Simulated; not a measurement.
# Glassy 76SiO2-24MgO (mol %) (94 atoms) in motion, part 2 of 3

Wanted: a short trajectory of glassy 76SiO2-24MgO (mol %) (94 atoms) with its pair distributions.

Kohn-Sham DFT, RPBE, PAW (set soft_2), plane waves.

The cell: 26 Si, 8 Mg and 60 O. The quench rate of 50 K/ps is many orders above laboratory rates. The network of bonds at the start is that of the classical potential that made the cell. Only the Γ point is sampled, in a cell whose shortest periodic width is 11 Å.

So far. Step 2 (Single point at the start): Neighbours are counted within 2.08 Å (O-Si), 2.52 Å (O-Mg).

**3. Dynamics at 900 K**

A Nosé–Hoover thermostat steers the temperature while disturbing the dynamics little. The time step is 1.0 fs.

File input.yaml:

```yaml
crystal:
  lattice:
    - [10.79285, 0.0, 0.0]
    - [0.0, 10.79285, 0.0]
    - [0.0, 0.0, 10.79285]
  atoms:
    [... the 94 atom lines of step 2 ...]
kpoints:
  mp_grid: { grid: [1, 1, 1] }
hamiltonian:
  xc: rpbe
scf:
  occupations: { method: fermi_dirac, width: 0.078 }
output:
  forces: true
md:
  timestep: 1.0
  n_steps: 190
  ensemble: nvt_nose_hoover
  temperature: 900
  initial_velocities: maxwell_boltzmann
  seed: 4711
```

Started as:

```sh
$ dft run input.yaml --threads 4 --pin off --max-ram 8192MiB --backend cpu --events-out ev --progress --plain --runs-dir out
```

Numbers of over 12 decimals in the logs are rounded to 6 here.

The log of the run:

```text
Warning: md: disabling space-group detection — thermal motion breaks the input geometry's symmetry, so no spatial operation reduces the k-mesh or symmetrises the density; time reversal is kept, so that k and −k are solved as one point where they differ and the mesh holds both, and exact exchange and, on two spinor components, a DFT+U term hold to it where the run has them: [...]
[...]
Crystal: 94 atoms, lattice volume = 1257.212 Å³
Basis set: ecut = 420 eV, 24573 PW (Γ), exchange–correlation on 150×150×150 points (8 copies of the dense FFT grid, shifted against one another)
Bands: 366, of which v1, the nominal top of the filled ones, is band 272 counted from 1 (271 counted from 0)
Symmetry: 1 space group operations
k-points: 1
[...]
SCF iter   1: F=—  HF=-66268.988444 eV  |F-HF|=—  |Δ(HF+E_count)|=         —  Δρ=4.33e-3  dr2=2.93e-1  ethr=1.77e-3  ⟨swp⟩=5.0  Hψ=1560  notcnv=0  defer=80
[...]
SCF iter   9: F=-66268.947253 eV  HF=-66268.947253 eV  |F-HF|=7.72e-8  |Δ(HF+E_count)|=   6.11e-7  Δρ=2.58e-6  dr2=8.82e-8  ethr=1.73e-11  ⟨swp⟩=3.0  Hψ=1434  notcnv=0
SCF 1 converged in 9 iterations: F = -66268.947253 eV  dr2 = 8.82e-8
[...]
md step     0: t =     0.00 fs  T =   900.0 K  F+E_penalty+E_count = -66268.94725302 eV  E_kin = 10.819062 eV  conserved = -66258.12819111 eV  (9 SCF iters)
[... from here on, the SCF cycles and remarks between the steps are left out ...]
md step     1: t =     1.00 fs  T =   878.0 K  F+E_penalty+E_count = -66268.68210212 eV  E_kin = 10.555128 eV  conserved = -66258.12698059 eV  (9 SCF iters)
md step     2: t =     2.00 fs  T =   849.3 K  F+E_penalty+E_count = -66268.33438615 eV  E_kin = 10.209996 eV  conserved = -66258.12445506 eV  (8 SCF iters)
md step     3: t =     3.00 fs  T =   817.1 K  F+E_penalty+E_count = -66267.94368672 eV  E_kin = 9.822974 eV  conserved = -66258.12094739 eV  (9 SCF iters)
md step     4: t =     4.00 fs  T =   785.9 K  F+E_penalty+E_count = -66267.56420391 eV  E_kin = 9.447622 eV  conserved = -66258.11715690 eV  (8 SCF iters)
md step     5: t =     5.00 fs  T =   760.4 K  F+E_penalty+E_count = -66267.25393729 eV  E_kin = 9.141108 eV  conserved = -66258.11396687 eV  (5 SCF iters)
md step     6: t =     6.00 fs  T =   744.6 K  F+E_penalty+E_count = -66267.06105862 eV  E_kin = 8.950851 eV  conserved = -66258.11217141 eV  (4 SCF iters)
md step     7: t =     7.00 fs  T =   740.6 K  F+E_penalty+E_count = -66267.01177335 eV  E_kin = 8.902661 eV  conserved = -66258.11219818 eV  (4 SCF iters)
md step     8: t =     8.00 fs  T =   748.2 K  F+E_penalty+E_count = -66267.10375019 eV  E_kin = 8.994297 eV  conserved = -66258.11397941 eV  (3 SCF iters)
md step     9: t =     9.00 fs  T =   765.0 K  F+E_penalty+E_count = -66267.30710725 eV  E_kin = 9.196395 eV  conserved = -66258.11700915 eV  (3 SCF iters)
md step    10: t =    10.00 fs  T =   786.9 K  F+E_penalty+E_count = -66267.57202717 eV  E_kin = 9.459863 eV  conserved = -66258.12055617 eV  (8 SCF iters)
md step    11: t =    11.00 fs  T =   809.1 K  F+E_penalty+E_count = -66267.84001363 eV  E_kin = 9.726919 eV  conserved = -66258.12388540 eV  (4 SCF iters)
md step    12: t =    12.00 fs  T =   827.1 K  F+E_penalty+E_count = -66268.05541950 eV  E_kin = 9.942457 eV  conserved = -66258.12641362 eV  (4 SCF iters)
md step    13: t =    13.00 fs  T =   837.1 K  F+E_penalty+E_count = -66268.17481305 eV  E_kin = 10.063365 eV  conserved = -66258.12777367 eV  (4 SCF iters)
md step    14: t =    14.00 fs  T =   837.2 K  F+E_penalty+E_count = -66268.17301258 eV  E_kin = 10.064550 eV  conserved = -66258.12782669 eV  (4 SCF iters)
md step    15: t =    15.00 fs  T =   827.0 K  F+E_penalty+E_count = -66268.04544649 eV  E_kin = 9.941313 eV  conserved = -66258.12666298 eV  (4 SCF iters)
md step    16: t =    16.00 fs  T =   807.6 K  F+E_penalty+E_count = -66267.80695229 eV  E_kin = 9.708197 eV  conserved = -66258.12456183 eV  (3 SCF iters)
md step    17: t =    17.00 fs  T =   781.5 K  F+E_penalty+E_count = -66267.48747033 eV  E_kin = 9.394724 eV  conserved = -66258.12193975 eV  (3 SCF iters)
md step    18: t =    18.00 fs  T =   751.9 K  F+E_penalty+E_count = -66267.12553807 eV  E_kin = 9.038981 eV  conserved = -66258.11926864 eV  (4 SCF iters)
md step    19: t =    19.00 fs  T =   722.1 K  F+E_penalty+E_count = -66266.76094385 eV  E_kin = 8.680364 eV  conserved = -66258.11697038 eV  (4 SCF iters)
md step    20: t =    20.00 fs  T =   694.9 K  F+E_penalty+E_count = -66266.42810157 eV  E_kin = 8.353041 eV  conserved = -66258.11533082 eV  (8 SCF iters)
md step    21: t =    21.00 fs  T =   672.3 K  F+E_penalty+E_count = -66266.15150830 eV  E_kin = 8.081450 eV  conserved = -66258.11445242 eV  (4 SCF iters)
md step    22: t =    22.00 fs  T =   655.4 K  F+E_penalty+E_count = -66265.94397412 eV  E_kin = 7.878519 eV  conserved = -66258.11426517 eV  (4 SCF iters)
md step    23: t =    23.00 fs  T =   644.4 K  F+E_penalty+E_count = -66265.80744885 eV  E_kin = 7.746415 eV  conserved = -66258.11460080 eV  (4 SCF iters)
[...]
md step   183: t =   183.00 fs  T =   804.4 K  F+E_penalty+E_count = -66265.04097771 eV  E_kin = 9.670408 eV  conserved = -66258.11218273 eV  (4 SCF iters)
md step   184: t =   184.00 fs  T =   840.2 K  F+E_penalty+E_count = -66265.46271164 eV  E_kin = 10.099864 eV  conserved = -66258.11585989 eV  (4 SCF iters)
md step   185: t =   185.00 fs  T =   876.5 K  F+E_penalty+E_count = -66265.89122234 eV  E_kin = 10.536690 eV  conserved = -66258.11940550 eV  (4 SCF iters)
md step   186: t =   186.00 fs  T =   908.8 K  F+E_penalty+E_count = -66266.26960513 eV  E_kin = 10.924434 eV  conserved = -66258.12225865 eV  (4 SCF iters)
md step   187: t =   187.00 fs  T =   933.1 K  F+E_penalty+E_count = -66266.55147543 eV  E_kin = 11.216906 eV  conserved = -66258.12406002 eV  (3 SCF iters)
md step   188: t =   188.00 fs  T =   947.0 K  F+E_penalty+E_count = -66266.70675607 eV  E_kin = 11.383959 eV  conserved = -66258.12469263 eV  (4 SCF iters)
md step   189: t =   189.00 fs  T =   949.5 K  F+E_penalty+E_count = -66266.72386495 eV  E_kin = 11.413743 eV  conserved = -66258.12424470 eV  (4 SCF iters)
md step   190: t =   190.00 fs  T =   941.0 K  F+E_penalty+E_count = -66266.60871314 eV  E_kin = 11.311809 eV  conserved = -66258.12292891 eV  (9 SCF iters)
SCF converged after 9 iterations
Free energy (F): -66266.608713 eV
[...]
Internal energy: -66266.608713 eV  (E = F + TS)
E sigma→0 (E₀):  -66266.608713 eV
Fermi energy:    5.574911 eV
[...]
--- Forces (eV/Å), atoms counted from 1 ---
  atom   1  Si    -0.76485009    -0.62397677    -0.34769832
  atom   2  Si    -0.69821030    -0.79173135    -3.52633352
  atom   3  Si     0.26149768     0.20273693     1.31516261
  atom   4  Si     2.13241110     2.33472351     1.32860957
  atom   5  Si     1.68216730    -0.16402552    -2.42189496
  atom   6  Si    -1.80621803    -1.63150068    -0.58859317
  atom   7  Si    -0.02641742     0.31954725     1.65716597
  atom   8  Si     1.21752839    -2.33868467    -0.54750971
  atom   9  Si    -2.47695024    -1.25128300    -1.00683349
  atom  10  Si    -0.05685061     0.22712904     0.55869294
  atom  11  Si     0.91427764     1.05999540    -0.03638989
  atom  12  Si     3.10408177    -0.24006811    -0.04252562
  atom  13  Si    -0.93141594    -1.41203191    -3.21167525
  atom  14  Si    -2.06246061     1.49426657     1.32654954
[...]
atom  93  O     -1.05165009    -0.40614779    -0.00402168
  atom  94  O      1.28367918    -1.20689931    -0.44333071
  max |Σ_I F_I| component: 1.13e-4 eV/Å
--- MD trajectory: 190 steps, t = 0.0 → 190.0 fs ---
  final state: T = 941.0 K   F+E_penalty+E_count = -66266.60871314 eV   E_kin = 11.311809 eV
  conserved energy: peak-to-peak 2.166e-2 eV (2.304e-4 eV/atom) over 190.0 fs
```

Wall time 27 min (4 threads of Intel Xeon Platinum 8375C at 2.90GHz (Ice Lake), shared host); peak memory 1.7 GiB; 1.5 h of CPU time.

The program notes that it switched symmetry off.

Rows from the run:

| time (fs) | T (K) | potential (meV/atom) | conserved (meV/atom) |
| --- | --- | --- | --- |
| 0.0 | 900 | 0.0 | 0.00 |
| 13.0 | 837 | 8.2 | 0.00 |
| 25.0 | 638 | 34.4 | 0.13 |
| 38.0 | 606 | 39.6 | 0.15 |
| 51.0 | 859 | 9.5 | 0.06 |
| 63.0 | 778 | 22.7 | 0.13 |
| 76.0 | 853 | 16.2 | 0.11 |
| 89.0 | 881 | 15.9 | 0.08 |
| 101.0 | 872 | 19.8 | 0.06 |
| 114.0 | 737 | 39.7 | 0.13 |
| 127.0 | 840 | 29.0 | 0.10 |
| 139.0 | 870 | 27.3 | 0.09 |
| 152.0 | 829 | 34.5 | 0.14 |
| 165.0 | 809 | 38.8 | 0.18 |
| 177.0 | 788 | 43.0 | 0.16 |
| 190.0 | 941 | 24.9 | 0.06 |

Mean square displacement from the first frame to the last: Si 0.090 Å², Mg 0.45 Å², O 0.21 Å².

Table of mean square displacement by time lag:

| time lag (fs) | Mg (Å²) | O (Å²) | Si (Å²) |
| --- | --- | --- | --- |
| 1.0 | 8.3e-5 | 1.2e-4 | 7.2e-5 |
| 4.0 | 0.00132 | 0.00195 | 0.00112 |
| 8.0 | 0.00520 | 0.00738 | 0.00420 |
| 12.0 | 0.0114 | 0.0153 | 0.00855 |
| 20.0 | 0.0294 | 0.0342 | 0.0179 |
| 24.0 | 0.0403 | 0.0437 | 0.0217 |
| 28.0 | 0.0520 | 0.0533 | 0.0249 |
| 32.0 | 0.0640 | 0.0631 | 0.0276 |
| 36.0 | 0.0761 | 0.0732 | 0.0300 |
| 40.0 | 0.0879 | 0.0834 | 0.0325 |
| 44.0 | 0.0994 | 0.0933 | 0.0351 |
| 51.0 | 0.118 | 0.109 | 0.0403 |
| 55.0 | 0.129 | 0.116 | 0.0436 |
| 59.0 | 0.138 | 0.123 | 0.0470 |
| 63.0 | 0.148 | 0.130 | 0.0506 |
| 67.0 | 0.156 | 0.137 | 0.0544 |
| 71.0 | 0.165 | 0.144 | 0.0582 |
| 75.0 | 0.172 | 0.151 | 0.0619 |
| 83.0 | 0.186 | 0.165 | 0.0685 |
| 87.0 | 0.193 | 0.171 | 0.0715 |
| 91.0 | 0.199 | 0.176 | 0.0743 |
| 95.0 | 0.205 | 0.181 | 0.0771 |

Over the second half of 190 fs the temperature averages 829 K with swings of 50 K r.m.s. The conserved energy stays within 0.23 meV/atom, peak to peak. From first frame to last Mg has the largest mean square displacement, 0.45 Å² at the end; the farthest move is 0.95 Å. The count of bonds goes from 133 in the first frame to 134 in the last, by one set of cutoffs: 2 pairs passed out of them and 3 came within. The run spans 0.19 ps, too short for its means to be equilibrium values.

**4. Local order late in the run**

The g(r) is a mean over the second half; what follows it is taken at the last frame.

Bonds before and after, by the cutoffs listed below:

| pair | bonds before | bonds after | mean before (Å) | mean after (Å) | spread before (Å) | spread after (Å) |
| --- | --- | --- | --- | --- | --- | --- |
| O-Si | 104 | 104 | 1.621 | 1.652 | 0.047 | 0.069 |
| O-Mg | 29 | 30 | 2.046 | 2.063 | 0.113 | 0.152 |

Density 2.49 g/cm³, 13.37 Å³ an atom.

Mean of 13 frames. g(r), total and by pair (bins of 0.2 Å):

| r (Å) | total | O-O | O-Si | O-Mg | Si-Si | Si-Mg | Mg-Mg |
| --- | --- | --- | --- | --- | --- | --- | --- |
| 1.50 | 0.98 | 0.00 | 2.78 | 0.00 | 0.00 | 0.00 | 0.00 |
| 1.70 | 3.28 | 0.00 | 9.21 | 0.23 | 0.00 | 0.00 | 0.00 |
| 1.90 | 0.40 | 0.00 | 0.22 | 2.96 | 0.00 | 0.00 | 0.00 |
| 2.10 | 0.35 | 0.00 | 0.00 | 3.23 | 0.00 | 0.00 | 0.00 |
| 2.30 | 0.15 | 0.13 | 0.00 | 0.90 | 0.00 | 0.00 | 0.00 |
| 2.50 | 0.77 | 1.81 | 0.00 | 0.32 | 0.00 | 0.03 | 0.00 |
| 2.70 | 1.42 | 3.19 | 0.02 | 0.60 | 0.27 | 0.48 | 0.00 |
| 2.90 | 0.90 | 1.48 | 0.15 | 0.53 | 1.71 | 1.20 | 0.41 |
| 3.10 | 0.94 | 0.87 | 0.42 | 0.50 | 3.84 | 1.63 | 1.52 |
| 3.30 | 0.88 | 0.85 | 0.65 | 0.60 | 1.07 | 3.01 | 2.08 |
| 3.50 | 0.84 | 0.77 | 0.97 | 0.72 | 0.01 | 1.79 | 2.86 |
| 3.70 | 1.02 | 0.80 | 1.47 | 1.19 | 0.10 | 0.62 | 1.89 |
| 3.90 | 1.19 | 0.68 | 1.80 | 1.55 | 0.61 | 0.95 | 1.34 |
| 4.10 | 1.21 | 0.75 | 1.82 | 1.38 | 0.82 | 0.76 | 0.77 |
| 4.30 | 1.09 | 0.74 | 1.46 | 1.33 | 1.17 | 0.82 | 0.64 |
| 4.50 | 0.95 | 0.85 | 0.91 | 1.29 | 1.27 | 0.93 | 0.83 |
| 4.70 | 1.02 | 1.18 | 0.72 | 1.06 | 1.44 | 1.00 | 0.71 |
| 4.90 | 1.04 | 1.35 | 0.68 | 0.93 | 1.33 | 0.98 | 0.40 |
| 5.10 | 1.06 | 1.32 | 0.74 | 0.99 | 1.07 | 1.23 | 0.69 |
| 5.30 | 1.00 | 1.15 | 0.88 | 0.75 | 1.04 | 1.19 | 0.43 |

Bonds by pair of elements; cutoffs follow the first minimum of g(r), held within bounds set by covalent radii, and pairs that aren't listed don't count as bonded:

| pair A-B | cutoff (Å) | bonds | mean length (Å) | spread (Å) | shortest (Å) | B about A | A about B |
| --- | --- | --- | --- | --- | --- | --- | --- |
| O-Si | 2.16 | 104 | 1.65 | 0.069 | 1.50 | 1.73 | 4 |
| O-Mg | 2.52 | 30 | 2.06 | 0.152 | 1.81 | 0.5 | 3.75 |

How many atoms have how many bonded neighbours:

| element | mean | 2 | 3 | 4 |
| --- | --- | --- | --- | --- |
| Mg | 3.75 | 0 | 2 | 6 |
| O | 2.23 | 46 | 14 | 0 |
| Si | 4 | 0 | 0 | 26 |

Bond angles, per cent of each kind in bins of 5°:

| angle (°) | O-Si-O | Si-O-Si | O-Mg-O | Mg-O-Si |
| --- | --- | --- | --- | --- |
| 65–70 | 0.0 | 0.0 | 4.8 | 0.0 |
| 70–75 | 0.0 | 0.0 | 2.4 | 0.0 |
| 75–80 | 0.0 | 0.0 | 4.8 | 0.0 |
| 80–85 | 0.0 | 0.0 | 2.4 | 0.0 |
| 85–90 | 1.3 | 0.0 | 4.8 | 2.7 |
| 90–95 | 3.9 | 0.0 | 9.5 | 5.4 |
| 95–100 | 9.0 | 0.0 | 11.9 | 8.1 |
| 100–105 | 14.1 | 0.0 | 7.1 | 8.1 |
| 105–110 | 25.0 | 0.0 | 9.5 | 5.4 |
| 110–115 | 24.4 | 4.5 | 7.1 | 8.1 |
| 115–120 | 14.1 | 2.3 | 9.5 | 16.2 |
| 120–125 | 5.1 | 13.6 | 9.5 | 8.1 |
| 125–130 | 2.6 | 4.5 | 0.0 | 10.8 |
| 130–135 | 0.6 | 15.9 | 0.0 | 8.1 |
| 135–140 | 0.0 | 13.6 | 0.0 | 2.7 |
| 140–145 | 0.0 | 9.1 | 7.1 | 0.0 |
| 145–150 | 0.0 | 13.6 | 2.4 | 5.4 |
| 150–155 | 0.0 | 9.1 | 0.0 | 5.4 |
| 155–160 | 0.0 | 4.5 | 0.0 | 2.7 |
| 160–165 | 0.0 | 6.8 | 4.8 | 2.7 |
| 165–170 | 0.0 | 0.0 | 2.4 | 0.0 |
| 170–175 | 0.0 | 2.3 | 0.0 | 0.0 |

Bond angles (no mean is given where the spread exceeds 20°):

| angle | count | mean (°) | spread (°) |
| --- | --- | --- | --- |
| O-Si-O | 156 | 109 | 8.3 |
| Si-O-Si | 44 | 139 | 14.2 |
| O-Mg-O | 42 | - | - |
| Mg-O-Si | 37 | 121 | 18.7 |
| Mg-O-Mg | 7 | 115 | 6.9 |

Oxygen atoms by the number of network formers (Si, P, Ge, B, Al, As, Ga) bound to them:

| network formers bound to O | O atoms | per cent |
| --- | --- | --- |
| 0 | 0 | 0 |
| 1 | 16 | 26.7 |
| 2 | 44 | 73.3 |

Network units: each former by its oxygen neighbours and how many of them bridge to another former:

| former | O neighbours | bridging O | atoms |
| --- | --- | --- | --- |
| Si | 4 | 1 | 1 |
| Si | 4 | 3 | 13 |
| Si | 4 | 4 | 12 |

Bond length by coordination (bonds to H left out):

| element | coordination | atoms | mean bond length (Å) |
| --- | --- | --- | --- |
| Mg | 3 | 2 | 2.05 |
| Mg | 4 | 6 | 2.07 |
| O | 2 | 46 | 1.67 |
| O | 3 | 14 | 1.90 |

Rings of the network by King's shortest-path rule, up to 12 atoms, one path for each pair of neighbours; H, halogens, alkali and alkaline-earth atoms are left out, and the last column divides by all other atoms, bonded or not:

| ring size (atoms) | rings | per network atom |
| --- | --- | --- |
| 8 | 4 | 0.047 |
| 10 | 4 | 0.047 |
| 12 | 8 | 0.093 |

First main peaks of g(r), for some of the pairs, lie near 2.7 Å (O-O), 1.6 Å (O-Si), 2.0 Å (O-Mg), 3.1 Å (Si-Si), 3.3 Å (Si-Mg) and 3.5 Å (Mg-Mg). By these cutoffs 75 % of Mg atoms have 4, 77 % of O atoms have 2 and all Si atoms have 4 bonded neighbours. The O-Si-O angle averages 109° with a spread of 8°. 73 % of the oxygens bridge two formers (Si) and 27 % are non-bridging. The commonest Si unit has 4 oxygens, 3 of them shared with other formers (13 of 26 atoms). Rings of 12 atoms are the most common (50 % of those counted); sizes run from 8 to 12, where the search stops.

(Part 2 of 3 ends here.)

[Logs are printed without paths, hosts, clocks, repeated set-up lines and the standing remarks that a program may print on its own settings, such as how far it seeks lower states.]

[Hosts, paths, dates, database ids (printed as entryN), source tags and the programs' standing remarks are cut or masked in the printed files.]
